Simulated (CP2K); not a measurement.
# Core excitations of acetylbenzene, part 3 of 3

Aim: the absorption lines of gas-phase acetylbenzene (C K edge), atom by atom, and how they depend on functional, basis and the core-level correction.

CP2K 2026.2; core excitations of acetylbenzene by linear-response TDDFT with core-valence separation.

So far. Step 2 (Geometry): The optimisation converged. Bond lengths (Å): C1–C2 1.517, C2–O3 1.232, C2–C4 1.500, C4–C5 1.406, C4–C9 1.406, C5–C6 1.397, C6–C7 1.398, C7–C8 1.401, C8–C9 1.392, C–H 1.090 to 1.100. Step 4 (GW2X correction, C K edge): Against PBEh(45%) in aug-cc-pVDZ, the leading lines move by +6.38 eV (C1, to 290.74), +6.30 eV (C2, to 288.08), +5.51 eV (C4, to 286.66), +5.71 eV (C5, to 286.78), +5.84 eV (C6, to 287.27) and +5.75 eV (C7, to 286.80).

## 5. Another functional, C K edge (continued)

Level of this step: core excitations by linear-response TDDFT with core-valence separation, all-electron GAPW, PBEh(60%) (CP2K).

Against PBEh(45%) in aug-cc-pVDZ, the leading lines move by +4.80 eV (C1, to 289.16), +3.72 eV (C2, to 285.50), +4.29 eV (C4, to 285.44), +4.08 eV (C5, to 285.15), +4.07 eV (C6, to 285.50) and +4.07 eV (C7, to 285.12); the strength of C1's goes from 0.0117 to 0.0352, so the two may not be the same state. The next line of C1 over the strength cut lies 0.30 eV higher, against 0.46.

## 6. Another basis, C K edge

Changed: basis from aug-cc-pVDZ to pc-2.

Contents of run.inp:

```
&GLOBAL
  PROJECT mol
  RUN_TYPE ENERGY
  PRINT_LEVEL LOW
  PREFERRED_DIAG_LIBRARY SCALAPACK
&END GLOBAL
&FORCE_EVAL
  &DFT
    BASIS_SET_FILE_NAME EMSL_BASIS_SETS
    POTENTIAL_FILE_NAME POTENTIAL
    AUTO_BASIS RI_XAS MEDIUM
    CHARGE 0
    &MGRID
      CUTOFF 300
      REL_CUTOFF 50
      NGRIDS 5
    &END MGRID
    &QS
      METHOD GAPW
    &END QS
    &POISSON
      PERIODIC NONE
      PSOLVER WAVELET
    &END POISSON
    &SCF
      SCF_GUESS ATOMIC
      EPS_SCF 1.0E-07
      MAX_SCF 60
    &END SCF
    &XC
      &XC_FUNCTIONAL
        &HYB_GGA_XC_PBEH
          _BETA 0.45
        &END HYB_GGA_XC_PBEH
      &END XC_FUNCTIONAL
      &HF
        FRACTION 0.45
        &MEMORY
          MAX_MEMORY 4800
        &END MEMORY
      &END HF
    &END XC
    &XAS_TDP
      &DONOR_STATES
        DEFINE_EXCITED BY_INDEX
        ATOM_LIST 1 2 4 5 6 7
        STATE_TYPES 1s 1s 1s 1s 1s 1s
        N_SEARCH 9
        LOCALIZE
      &END DONOR_STATES
      TAMM_DANCOFF T
      N_EXCITED 30
      GRID C 150 200
      &KERNEL
        RI_REGION 3
        &XC_FUNCTIONAL
          &HYB_GGA_XC_PBEH
            _BETA 0.45
          &END HYB_GGA_XC_PBEH
        &END XC_FUNCTIONAL
        &EXACT_EXCHANGE
          FRACTION 0.45
        &END EXACT_EXCHANGE
      &END KERNEL
    &END XAS_TDP
    &LOCALIZE
    &END LOCALIZE
  &END DFT
  &SUBSYS
    &CELL
      ABC 16 16 16
      PERIODIC NONE
    &END CELL
    &TOPOLOGY
      &CENTER_COORDINATES
      &END CENTER_COORDINATES
    &END TOPOLOGY
    &COORD
      C    -2.650934   -0.117321    0.663451
      C    -1.684358    0.588416   -0.268961
      O    -2.096250    1.437313   -1.061896
      C    -0.226669    0.241529   -0.211026
      C     0.290613   -0.701898    0.693428
      C     1.658199   -0.985790    0.715630
      C     2.523640   -0.330184   -0.164487
      C     2.016560    0.608941   -1.071480
      C     0.653344    0.891814   -1.094273
      H    -2.624102   -1.205810    0.511133
      H    -2.392161    0.071024    1.715535
      H    -3.660387    0.255363    0.465274
      H    -0.372464   -1.219552    1.385862
      H     2.049174   -1.720143    1.419801
      H     3.590961   -0.551432   -0.147020
      H     2.689403    1.118756   -1.761087
      H     0.235432    1.618975   -1.789882
    &END COORD
    &KIND C
      BASIS_SET pc-2
      POTENTIAL ALL
    &END KIND
    &KIND O
      BASIS_SET pc-2
      POTENTIAL ALL
    &END KIND
    &KIND H
      BASIS_SET pc-2
      POTENTIAL ALL
    &END KIND
  &END SUBSYS
&END FORCE_EVAL
```

Launch:

```console
$ OMP_NUM_THREADS=2 cp2k.psmp -i run.inp -o run.out
```

Numbers of over 12 decimals in the logs are rounded to 6 here.

What it wrote:

```text
 [... SCF ...]
 Total energy:                                              -384.610865
 [...]
  # Start of calculations for donor state of type 1s for atom   5 of kind C
    The following localized MO(s) have been associated with the donor state(s)
    based on the overlap with the components of a minimal STO basis:
                                             Spin   MO index     overlap(sum)
                                                1          3          0.99873
[...]
Mulliken population analysis retricted to the associated MO(s) yields:
                                                  Spin  MO index     charge
                                                     1         2      0.999
    Calculations done:
    First singlet XAS excitation energy (eV):                281.491187
  !===========================================================================!
  !     End of TDDFPT driven X-rays absorption spectroscopy calculations      !
  !===========================================================================!
 ENERGY| Total FORCE_EVAL ( QS ) energy [hartree]           -384.610865
```

The job ended after 10 min (2 threads of Arm Neoverse V1, shared host; peak memory 7.7 GiB).

Against PBEh(45%) in aug-cc-pVDZ, the leading lines move by -0.29 eV (C2, to 281.49), -0.27 eV (C4, to 280.88), -0.24 eV (C5, to 280.83), -0.26 eV (C6, to 281.17) and -0.29 eV (C7, to 280.76); the strength of C2's goes from 0.0639 to 0.0670. For C1 the rule picks another line of the list in the two runs, so no shift is given.

| atom | energy (eV) | states | strength, one atom |
| --- | --- | --- | --- |
| C1 (bonded to C and 3 H) | 283.94 | 1 | 0.0092 |
|  | 284.14 | 1 | 0.0107 |
|  | 284.65 | 1 | 0.0138 |
|  | 284.90 | 1 | 0.0316 |
| C2 (bonded to 2 C and O) | 281.49 | 1 | 0.0670 |
|  | 286.37 | 1 | 0.0024 |
|  | 286.48 | 1 | 0.0089 |
|  | 288.39 | 1 | 0.0021 |
| C4 (bonded to 3 C) | 280.88 | 1 | 0.0347 |
|  | 283.99 | 1 | 0.0231 |
|  | 285.29 | 1 | 0.0016 |
|  | 286.74 | 1 | 0.0074 |
| C5 (bonded to 2 C and H) | 280.83 | 1 | 0.0529 |
|  | 282.83 | 1 | 0.0028 |
|  | 284.56 | 1 | 0.0161 |
|  | 286.33 | 1 | 0.0053 |
| C6 (bonded to 2 C and H) | 281.17 | 1 | 0.0533 |
|  | 284.31 | 1 | 0.0165 |
|  | 285.39 | 1 | 0.0037 |
|  | 286.04 | 1 | 0.0031 |
| C7 (bonded to 2 C and H) | 280.76 | 1 | 0.0529 |
|  | 284.44 | 1 | 0.0170 |
|  | 285.27 | 1 | 0.0079 |
|  | 285.95 | 1 | 0.0016 |

## 7. The C K edge level by level

| level | exact exchange (%) | C1 (eV) | C2 (eV) | C4 (eV) | C5 (eV) | C6 (eV) | C7 (eV) |
| --- | --- | --- | --- | --- | --- | --- | --- |
| PBEh(45%) | 45 | 284.36* | 281.78 | 281.15 | 281.07 | 281.43 | 281.05 |
| PBEh(60%) | 60 | 289.16* | 285.50 | 285.44 | 285.15 | 285.50 | 285.12 |
| PBEh(45%) + GW2X | 45 | 290.74* | 288.08 | 286.66 | 286.78 | 287.27 | 286.80 |

Leading lines; a star marks one with a weaker line over the strength cut below it.

## 8. Results

```json
{
  "C 1s ionisation energy, PBEh(45%) + GW2X": "C1 292.46, C2 294.93, C4 292.04, C5 292.30, C6 292.28 and C7 292.29 eV",
  "C K edge, leading lines, PBEh(45%) + GW2X": "C1 290.74 eV, C2 288.08 eV, C4 286.66 eV, C5 286.78 eV, C6 287.27 eV and C7 286.80 eV"
}
```

At PBEh(45%) + GW2X the leading lines run from C4 (bonded to 3 C) to C1 (bonded to C and 3 H) over 4.08 eV. Lines are vertical, at one geometry, with no vibrational structure. GW2X ionisation energies and lines can be off by 1 to 2 eV either way, and a good line position may hide errors that cancel. Atoms with the same bonds but other surroundings in this conformer are left out. These values hold no scalar relativity, about 0.1 eV for C 1s. Rydberg lines, and the discretised continuum above threshold, depend on the basis and the box.

[Banner, clock and machine lines of the logs are left out without a mark of their own.]

[Logs are printed without paths, hosts, clocks, repeated set-up lines and the standing remarks that a program may print on its own settings, such as how far it seeks lower states.]

[Hosts, paths, dates, database ids (printed as entryN), source tags and the programs' standing remarks are cut or masked in the printed files.]
